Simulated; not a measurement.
# The F-CC-F chair bilayer (AA) between two gates, part 2 of 4

Wanted: Fermi level and gate voltage of the F-CC-F chair bilayer (AA) as it is charged.

Plane-wave DFT, PBE-D3(BJ), built-in PAW.

So far. Step 2 (Relaxation): The lattice constant a goes from 2.508 to 2.598 Å.

## Step 3: Gated layer, added electrons 0

The slab is cut off from its images along the normal. A charged sheet stands for each gate, the layer takes the opposite charge, and a barrier ahead of the sheet keeps electrons from leaking to it. The uncharged case sets the zero; a dense mesh is needed because few carriers fill a small part of the zone.

The cell differs from the one that the last finished run ended in (c 49.033 → 48.174 Å).

The input, input.yaml:

```yaml
crystal:
  lattice:
    - [2.5978510607, 0.0, 0.0]
    - [-1.2989255304, 2.2498050139, 0.0]
    - [0.0, 0.0, 48.1736008508]
  atoms:
    - { symbol: F, position: [0.6666666667, 0.3333333333, 0.4047860167] }
    - { symbol: C, position: [0.6666666667, 0.3333333333, 0.4332547376] }
    - { symbol: C, position: [0.3333333333, 0.6666666667, 0.4434710898] }
    - { symbol: F, position: [0.3333333333, 0.6666666667, 0.4719334672] }
    - { symbol: F, position: [0.6666666667, 0.3333333333, 0.5280665328] }
    - { symbol: C, position: [0.6666666667, 0.3333333333, 0.5565289102] }
    - { symbol: C, position: [0.3333333333, 0.6666666667, 0.5667452624] }
    - { symbol: F, position: [0.3333333333, 0.6666666667, 0.5952139833] }
  periodic: [true, true, false]
  symmetry: { detect: true }
kpoints:
  mp_grid: { grid: [48, 48, 1] }
  band_path:
    path: [[0, 0, 0], [0.5, 0, 0], [0.33333333, 0.33333333, 0], [0, 0, 0]]
    npoints: 16
hamiltonian:
  xc: pbe
  dispersion: d3bj
scf:
  occupations: { method: fermi_dirac, width: 0.05 }
  convergence: { dr2_threshold: 1.0e-10 }
output:
  forces: true
  eigenvalues: true
  dos: { projected: true, e_range: [-3, 3], de: 0.01 }
  write_potential: true
  write_density: true
  volumetric_format: npy
  elf: true
external_charges:
  - { charge: 0, barrier: 10, axis: 3, height: 33.174, sigma: 0.25 }
  - { charge: 0, barrier: 10, axis: 3, height: 15.0, sigma: 0.25 }
```

Started as:

```
$ dft run input.yaml --threads 4 --pin off --max-ram 6144MiB --backend cpu --events-out ev --progress --plain --runs-dir out
```

Numbers of over 12 decimals in the logs are rounded to 6 here.

The log of the run:

```text
[...]
Crystal: 8 atoms, lattice volume = 281.558 Å³
Basis set: ecut = 420 eV, 5651 PW (Γ), exchange–correlation on 36×36×648 points (8 copies of the dense FFT grid, shifted against one another)
Bands: 30, of which v1, the nominal top of the filled ones, is band 22 counted from 1 (21 counted from 0)
Symmetry: 6 space group operations
k-points: 217 of 2304 (time reversal used)
[...]
SCF iter   1: F=—  HF=-4233.270765 eV  |F-HF|=—  |Δ(HF+E_count)|=         —  Δρ=4.53e-3  dr2=2.33e-2  ethr=1.77e-3  ⟨swp⟩=12.4  Hψ=54677  notcnv=0  defer=296
[...]
SCF iter  10: F=-4233.268691 eV  HF=-4233.268691 eV  |F-HF|=7.19e-11  |Δ(HF+E_count)|=  6.61e-10  Δρ=1.60e-7  dr2=3.15e-11  ethr=1.00e-12  ⟨swp⟩=21.9  Hψ=68380  notcnv=0
SCF 1 converged in 10 iterations: F = -4233.268691 eV  dr2 = 3.15e-11
[...]
NSCF: frozen V_eff on 49 k-points
[...]
SCF converged after 10 iterations
Free energy (F): -4233.268691 eV
[...]
Internal energy: -4233.268691 eV  (E = F + TS)
E sigma→0 (E₀):  -4233.268691 eV
Fermi energy:    -6.103159 eV
[...]
--- Forces (eV/Å), atoms and charges each counted from 1 ---
  atom   1  F      0.00000000     0.00000000     0.00001978
  atom   2  C     -0.00000000    -0.00000000    -0.00004485
  atom   3  C      0.00000000     0.00000000     0.00003810
  atom   4  F      0.00000000    -0.00000000    -0.00003132
  atom   5  F      0.00000000     0.00000000     0.00003173
  atom   6  C     -0.00000000    -0.00000000    -0.00003990
  atom   7  C      0.00000000     0.00000000     0.00004270
  atom   8  F     -0.00000000    -0.00000000    -0.00001844
  external charge   1     0.00000000     0.00000000     0.00000427
  external charge   2     0.00000000     0.00000000    -0.00000427
  max |Σ_I F_I| component, the external charges' with the atoms': 2.19e-6 eV/Å
--- Band table (eV; the first three rows and the last of 217) ---
  k-point 0: bands = [... 18 lower, -7.6987, -7.6987, -7.6929, -7.6929, -4.6029, -4.3315, -0.2934, -0.2934, ... 4 higher]
  k-point 1: bands = [... 18 lower, -7.7315, -7.7254, -7.7102, -7.7041, -4.5761, -4.3043, -0.2882, -0.2852, ... 4 higher]
  k-point 2: bands = [... 18 lower, -7.8262, -7.8196, -7.7435, -7.7368, -4.4992, -4.2266, -0.2753, -0.2726, ... 4 higher]
  k-point 216: bands = [... 18 lower, -11.3289, -11.3289, -10.7332, -10.6638, 1.2289, 1.2289, 1.2860, 1.2860, ... 4 higher]
```

Elapsed: 75 s, on 4 threads of Intel Xeon 6975P-C (Granite Rapids), shared host; peak memory 1.6 GiB.

This step gave:

```yaml
gap_along_the_path: 3.090 eV
smallest_direct_gap_along_the_path: 3.090 eV
gap_the_smaller_of_path_and_mesh: 3.090 eV
potential_beyond_the_upper_barrier_and_gate_less_the_barrier_from_the_fermi_level: 6.103 eV
```

Running mean over a fixed 2.5 Å (it still follows the layers) of the planar mean; beyond a gate it holds the 10 eV model barrier. Electron's electrostatic potential energy less the Fermi level against z:

z (Å), electron's electrostatic potential energy less the Fermi level (eV) and a bar from the least value:
```
        4       16.1 ##############################
        5       16.1 ##############################
        6       16.1 ##############################
        7       16.1 ##############################
        8       16.1 ##############################
        9       16.1 ##############################
       10       16.1 ##############################
       11       16.1 ##############################
       12       16.1 ##############################
       13       16.1 ##############################
       14       15.0 #############################
       15       11.1 ########################
       16        7.2 ####################
       17        6.1 ###################
       18        5.0 #################
       19        0.8 #############
       20       -7.4 ###
       21      -10.4 
       22       -9.5 #
       23       -0.4 ###########
       24        2.6 ###############
       25        0.5 ############
       26       -8.0 ###
       27      -10.3 
       28       -9.0 ##
       29        0.0 ############
       30        4.2 #################
       31        6.1 ###################
       32        6.7 ###################
       33       10.4 ########################
       34       14.4 ############################
       35       16.1 ##############################
       36       16.1 ##############################
       37       16.1 ##############################
       38       16.1 ##############################
       39       16.1 ##############################
       40       16.1 ##############################
       41       16.1 ##############################
       42       16.1 ##############################
       43       16.1 ##############################
       44       16.1 ##############################
```

Density of states against energy, zero at the Fermi level of the run, which the smearing sets inside the gap; read off at these points:

| energy (eV) | density of states (states/eV a cell) |
| --- | --- |
| -3.00 | 3.93 |
| -2.75 | 2.05 |
| -2.50 | 1.53 |
| -2.25 | 1.22 |
| -2.00 | 0.987 |
| -1.75 | 0.816 |
| -1.50 | 0 |
| -1.25 | 0 |
| -1.00 | 0 |
| -0.75 | 0 |
| -0.50 | 0 |
| -0.25 | 0 |
| 0.00 | 0 |
| 0.25 | 0 |
| 0.50 | 0 |
| 0.75 | 0 |
| 1.00 | 0 |
| 1.25 | 0 |
| 1.50 | 0.00826 |
| 1.75 | 0.143 |
| 2.00 | 0.310 |
| 2.25 | 0.378 |
| 2.50 | 0.456 |
| 2.75 | 0.551 |
| 3.00 | 0.674 |

Projected DOS per atom over height of the atomic layer and energy from the Fermi level. Layers: F C C F F C C F from below.

Ten even steps from '0' (0.000 states/eV) to '9' (0.420 states/eV), each cell a mean:
```
12211221
01100110
01100110
01100110
00000000
00000000
00000000
00000000
00000000
00000000
00000000
00000000
00000000
00000000
00000000
00000000
00000000
22222222
33333333
43344334
64455446
95599559
```
Columns: height of the atomic layer (Å) from 19.5 to 28.7 (not evenly spaced); rows upwards: energy from the Fermi level (eV) from -2.98 to 2.97.

Electronic bands along the path, in eV, zero at the Fermi level of the run, which the smearing sets inside the gap:

```
  point  band 19  band 20  band 21  band 22  band 23  band 24  band 25  band 26
      Γ    -1.60    -1.60    -1.59    -1.59     1.50     1.77     5.81     5.81
halfway    -4.08    -4.05    -2.50    -2.49     3.18     3.32     6.17     6.33
      M    -5.18    -5.15    -3.03    -3.01     3.85     3.87     7.17     7.18
halfway    -5.33    -5.27    -3.80    -3.77     5.78     5.82     7.49     7.66
      K    -5.23    -5.23    -4.63    -4.56     7.33     7.33     7.39     7.39
halfway    -4.10    -4.08    -3.13    -3.10     4.00     4.17     7.22     7.28
      Γ    -1.60    -1.60    -1.59    -1.59     1.50     1.77     5.81     5.81
```

ELF in the ca plane at fractional y = 0.333, with atoms of F and C within 0.2 Å of it. It is the smooth field of the valence electrons, not physical close to the nuclei.

Values, 5 rows by 16 columns, each cell a mean:
```
0.00 0.00 0.00 0.00 0.00 0.01 0.34 0.77 0.52 0.53 0.13 0.07 0.39 0.74 0.54 0.44
0.00 0.00 0.00 0.00 0.00 0.01 0.40 0.66 0.43 0.33 0.02 0.01 0.46 0.65 0.36 0.31
0.00 0.00 0.00 0.00 0.00 0.00 0.33 0.76 0.52 0.54 0.17 0.09 0.38 0.73 0.55 0.45
0.00 0.00 0.00 0.00 0.00 0.00 0.07 0.24 0.31 0.50 0.52 0.31 0.08 0.22 0.39 0.44
0.00 0.00 0.00 0.00 0.00 0.00 0.07 0.26 0.32 0.51 0.52 0.31 0.09 0.24 0.40 0.44
```
Columns run along c (16.0 Å, from fractional 0.25 to 0.59 of the cell), rows up along a (2.6 Å). Atoms in or near the plane, at fractional coordinates: F at (0.40, 0.67), C at (0.43, 0.67), F at (0.53, 0.67), C at (0.56, 0.67).

Electrostatic potential energy in the ca plane at fractional y = 0.333, with atoms of F and C within 0.2 Å of it. With pseudopotentials it is smooth inside the atoms' cores, unlike the true potential.

Values in eV, 5 rows by 16 columns, each cell a mean:
```
 10  10   9   1   0   0  -2 -28 -29 -19  -3   0  -4 -28 -31 -15
 10  10   9   1   0   0  -6 -49 -48 -30  -3   0 -11 -50 -50 -23
 10  10   9   1   0   0  -2 -26 -27 -18  -3   0  -4 -26 -30 -14
 10  10   9   1   0   0   0  -3  -8 -13  -7  -1   0  -3 -10 -12
 10  10   9   1   0   0   0  -2  -8 -12  -6  -1   0  -3  -9 -12
```
Columns run along c (16.0 Å, from fractional 0.25 to 0.59 of the cell; values clipped at the 3rd and 97th percentile), rows up along a (2.6 Å). Atoms in or near the plane, at fractional coordinates: F at (0.40, 0.67), C at (0.43, 0.67), F at (0.53, 0.67), C at (0.56, 0.67).

Valence density in the ca plane at fractional y = 0.333, with atoms of F and C within 0.2 Å of it. It is the smooth field of the valence electrons, not physical close to the nuclei.

Ten steps, logarithmic in the rise over the least value, from '0' (0 e/Å³) to '9' (12 e/Å³), each cell a mean:
```
00000000000000000024654455321210002466445532
00000000000000000037986555311100003698655531
00000000000000000138986555310000003799655541
00000000000000000036875555311110002687555532
00000000000000000014543454322221001355344432
00000000000000000001222244323431000122123432
00000000000000000001111234333431000011123433
00000000000000000002222344323321000122224432
```
Columns run along c (16.0 Å, from fractional 0.25 to 0.59 of the cell), rows up along a (2.6 Å). Atoms in or near the plane, at fractional coordinates: F at (0.40, 0.67), C at (0.43, 0.67), F at (0.53, 0.67), C at (0.56, 0.67).

The gap, the smaller of path and mesh, is 3.090 eV.

## Step 4: Gated layer, added electrons 3×10¹³ per cm²

input.yaml, the sections that differ from step 3:

```yaml
total_charge: -0.017534
kpoints:
  mp_grid: { grid: [48, 48, 1] }
output:
  forces: true
  eigenvalues: true
  write_potential: true
  write_density: true
  volumetric_format: npy
external_charges:
  - { charge: 0, barrier: 10, axis: 3, height: 33.174, sigma: 0.25 }
  - { charge: 0.008767, axis: 3, height: 34.674, sigma: 0.5 }
  - { charge: 0, barrier: 10, axis: 3, height: 15.0, sigma: 0.25 }
  - { charge: 0.008767, axis: 3, height: 13.5, sigma: 0.5 }
# crystal, hamiltonian, scf: as in step 3
```

The log of the run:

```text
[...]
Crystal: 8 atoms, lattice volume = 281.558 Å³
Basis set: ecut = 420 eV, 5651 PW (Γ), exchange–correlation on 36×36×648 points (8 copies of the dense FFT grid, shifted against one another)
Bands: 31, of which v1, the nominal top of the filled ones, is band 22 counted from 1 (21 counted from 0)
Symmetry: 6 space group operations
k-points: 217 of 2304 (time reversal used)
[...]
SCF iter   1: F=—  HF=-4234.786871 eV  |F-HF|=—  |Δ(HF+E_count)|=         —  Δρ=6.36e-2  dr2=5.16e0  ethr=3.10e-3  ⟨swp⟩=11.4  Hψ=50990  notcnv=0  defer=190
[...]
SCF iter  12: F=-4233.335721 eV  HF=-4233.335721 eV  |F-HF|=6.27e-10  |Δ(HF+E_count)|=  2.33e-10  Δρ=9.25e-8  dr2=1.42e-11  ethr=1.00e-12  ⟨swp⟩=25.0  Hψ=66494  notcnv=0
SCF 1 converged in 12 iterations: F = -4233.335721 eV  dr2 = 1.42e-11
[...]
SCF converged after 12 iterations
Free energy (F): -4233.335721 eV
[...]
Internal energy: -4233.334645 eV  (E = F + TS)
E sigma→0 (E₀):  -4233.335183 eV
Entropy (-TS):   -0.001076 eV (-0.134 meV/atom)
Fermi energy:    -2.918515 eV
[...]
--- Forces (eV/Å), atoms and charges each counted from 1 ---
  atom   1  F      0.00000000     0.00000000    -0.10116578
  atom   2  C     -0.00000000    -0.00000000     0.13955836
  atom   3  C      0.00000000     0.00000000    -0.05270122
  atom   4  F     -0.00000000     0.00000000     0.01381392
  atom   5  F     -0.00000000     0.00000000    -0.01381460
  atom   6  C     -0.00000000     0.00000000     0.05269975
  atom   7  C      0.00000000     0.00000000    -0.13955560
  atom   8  F      0.00000000    -0.00000000     0.10116529
  external charge   1     0.00000000     0.00000000     0.00000897
  external charge   2     0.00000000     0.00000000    -0.00118914
  external charge   3     0.00000000     0.00000000    -0.00000898
  external charge   4     0.00000000     0.00000000     0.00118914
  max |Σ_I F_I| component, the external charges' with the atoms': 1.09e-7 eV/Å
--- Band table (eV; the first three rows and the last of 217) ---
  k-point 0: bands = [... 18 lower, -6.1380, -6.1380, -6.1321, -6.1321, -3.0511, -2.7818, 1.1242, 1.1402, ... 5 higher]
  k-point 1: bands = [... 18 lower, -6.1710, -6.1648, -6.1495, -6.1433, -3.0244, -2.7547, 1.1337, 1.1505, ... 5 higher]
  k-point 2: bands = [... 18 lower, -6.2660, -6.2593, -6.1830, -6.1763, -2.9476, -2.6773, 1.1595, 1.1778, ... 5 higher]
  k-point 216: bands = [... 18 lower, -9.7713, -9.7713, -9.1871, -9.1153, 2.7792, 2.7792, 2.8479, 2.8479, ... 5 higher]
```

Run time: 77 s. Hardware: 4 threads; peak memory 1.6 GiB.

Numbers from this step:

| Property | Result |
| --- | --- |
| energy at zero smearing | -4233.3352 eV |
| potential beyond the upper barrier and gate, less the barrier, from the Fermi level | 2.919 eV |

Force by atom:

```
atom  x (eV/Å)  y (eV/Å)  z (eV/Å)   size
  F1     0.000     0.000    -0.101  0.101
  C2     0.000     0.000     0.140  0.140
  C3     0.000     0.000    -0.053  0.053
  F4     0.000     0.000     0.014  0.014
  F5     0.000     0.000    -0.014  0.014
  C6     0.000     0.000     0.053  0.053
  C7     0.000     0.000    -0.140  0.140
  F8     0.000     0.000     0.101  0.101
```

Against the uncharged case this takes +3.18 V.

## Step 5: Gated layer, added electrons -3×10¹³ per cm²

Edit input.yaml of step 4 so:

```diff
@@ -16,3 +16,3 @@
   symmetry: { detect: true }
-total_charge: -0.017534
+total_charge: 0.017534
 kpoints:
@@ -33,4 +33,4 @@
   - { charge: 0, barrier: 10, axis: 3, height: 33.174, sigma: 0.25 }
-  - { charge: 0.008767, axis: 3, height: 34.674, sigma: 0.5 }
+  - { charge: -0.008767, axis: 3, height: 34.674, sigma: 0.5 }
   - { charge: 0, barrier: 10, axis: 3, height: 15.0, sigma: 0.25 }
-  - { charge: 0.008767, axis: 3, height: 13.5, sigma: 0.5 }
+  - { charge: -0.008767, axis: 3, height: 13.5, sigma: 0.5 }
```

The log of the run:

```text
[...]
Crystal: 8 atoms, lattice volume = 281.558 Å³
Basis set: ecut = 420 eV, 5651 PW (Γ), exchange–correlation on 36×36×648 points (8 copies of the dense FFT grid, shifted against one another)
Bands: 30, of which v1, the nominal top of the filled ones, is band 22 counted from 1 (21 counted from 0)
Symmetry: 6 space group operations
k-points: 217 of 2304 (time reversal used)
[...]
--- Band table (eV; the first three rows and the last of 217) ---
  k-point 0: bands = [... 18 lower, -9.2728, -9.2728, -9.2670, -9.2670, -6.1671, -5.8941, -1.8769, -1.8769, ... 4 higher]
  k-point 1: bands = [... 18 lower, -9.3054, -9.2994, -9.2841, -9.2781, -6.1402, -5.8668, -1.8712, -1.8679, ... 4 higher]
  k-point 2: bands = [... 18 lower, -9.3997, -9.3931, -9.3172, -9.3107, -6.0632, -5.7889, -1.8562, -1.8532, ... 4 higher]
  k-point 216: bands = [... 18 lower, -12.8722, -12.8722, -12.2903, -12.2232, -0.3451, -0.3451, -0.2768, -0.2768, ... 4 higher]
[key lines of the parts left out:]
SCF converged after 10 iterations
Free energy (F): -4233.122100 eV
Fermi energy:    -9.241528 eV
```

It took 69 s on 4 threads; peak memory 1.6 GiB.

Against the uncharged case this takes -3.14 V.

## Step 6: Gated layer, added electrons 8×10¹³ per cm²

Edit input.yaml of step 5 so:

```diff
@@ -16,3 +16,3 @@
   symmetry: { detect: true }
-total_charge: 0.017534
+total_charge: -0.046758
 kpoints:
@@ -33,4 +33,4 @@
   - { charge: 0, barrier: 10, axis: 3, height: 33.174, sigma: 0.25 }
-  - { charge: -0.008767, axis: 3, height: 34.674, sigma: 0.5 }
+  - { charge: 0.023379, axis: 3, height: 34.674, sigma: 0.5 }
   - { charge: 0, barrier: 10, axis: 3, height: 15.0, sigma: 0.25 }
-  - { charge: -0.008767, axis: 3, height: 13.5, sigma: 0.5 }
+  - { charge: 0.023379, axis: 3, height: 13.5, sigma: 0.5 }
```

The log of the run:

```text
[...]
Crystal: 8 atoms, lattice volume = 281.558 Å³
Basis set: ecut = 420 eV, 5651 PW (Γ), exchange–correlation on 36×36×648 points (8 copies of the dense FFT grid, shifted against one another)
Bands: 31, of which v1, the nominal top of the filled ones, is band 22 counted from 1 (21 counted from 0)
Symmetry: 6 space group operations
k-points: 217 of 2304 (time reversal used)
[...]
--- Band table (eV; the first three rows and the last of 217) ---
  k-point 0: bands = [... 18 lower, -3.5562, -3.5562, -3.5501, -3.5501, -0.4906, -0.2260, 2.6910, 2.7057, ... 5 higher]
  k-point 1: bands = [... 18 lower, -3.5893, -3.5830, -3.5678, -3.5615, -0.4640, -0.1991, 2.7038, 2.7189, ... 5 higher]
  k-point 2: bands = [... 18 lower, -3.6850, -3.6780, -3.6015, -3.5947, -0.3877, -0.1224, 2.7417, 2.7577, ... 5 higher]
  k-point 216: bands = [... 18 lower, -7.1699, -7.1699, -6.6269, -6.5513, 5.3280, 5.3280, 5.4444, 5.4444, ... 5 higher]
[key lines of the parts left out:]
SCF converged after 11 iterations
Free energy (F): -4233.384918 eV
Fermi energy:    -0.192475 eV
```

It took 77 s on 4 threads; peak memory 1.6 GiB.

Against the uncharged case this takes +5.91 V.

## Step 7: Gated layer, added electrons -8×10¹³ per cm²

Edit input.yaml of step 6 so:

```diff
@@ -16,3 +16,3 @@
   symmetry: { detect: true }
-total_charge: -0.046758
+total_charge: 0.046758
 kpoints:
@@ -33,4 +33,4 @@
   - { charge: 0, barrier: 10, axis: 3, height: 33.174, sigma: 0.25 }
-  - { charge: 0.023379, axis: 3, height: 34.674, sigma: 0.5 }
+  - { charge: -0.023379, axis: 3, height: 34.674, sigma: 0.5 }
   - { charge: 0, barrier: 10, axis: 3, height: 15.0, sigma: 0.25 }
-  - { charge: 0.023379, axis: 3, height: 13.5, sigma: 0.5 }
+  - { charge: -0.023379, axis: 3, height: 13.5, sigma: 0.5 }
```

The log of the run:

```text
[...]
Crystal: 8 atoms, lattice volume = 281.558 Å³
Basis set: ecut = 420 eV, 5651 PW (Γ), exchange–correlation on 36×36×648 points (8 copies of the dense FFT grid, shifted against one another)
Bands: 30, of which v1, the nominal top of the filled ones, is band 22 counted from 1 (21 counted from 0)
Symmetry: 6 space group operations
k-points: 217 of 2304 (time reversal used)
[...]
k-point 0: bands = [... 18 lower, -11.8961, -11.8961, -11.8904, -11.8904, -8.7775, -8.5023, -4.5166, -4.5166, ... 4 higher]
  k-point 1: bands = [... 18 lower, -11.9284, -11.9226, -11.9073, -11.9015, -8.7506, -8.4749, -4.5107, -4.5073, ... 4 higher]
  k-point 2: bands = [... 18 lower, -12.0218, -12.0155, -11.9400, -11.9337, -8.6736, -8.3967, -4.4948, -4.4916, ... 4 higher]
  k-point 216: bands = [... 18 lower, -15.4225, -15.4225, -14.8837, -14.8205, -2.9831, -2.9831, -2.8699, -2.8699, ... 4 higher]
[key lines of the parts left out:]
SCF converged after 10 iterations
Free energy (F): -4232.816682 eV
Fermi energy:    -11.933658 eV
```

Run time: 76 s. Hardware: 4 threads; peak memory 1.6 GiB; 5 min of CPU time.

Against the uncharged case this takes -5.83 V.

[end of part 2 of 4]

[Logs are printed without paths, hosts, clocks, repeated set-up lines and the standing remarks that a program may print on its own settings, such as how far it seeks lower states.]

[Hosts, paths, dates, database ids (printed as entryN), source tags and the programs' standing remarks are cut or masked in the printed files.]

[Maps of the electrostatic potential energy from the program leave out the sawtooth potential of an applied field or a dipole correction, so their vacuum need not be flat; planar profiles and work functions include it.]
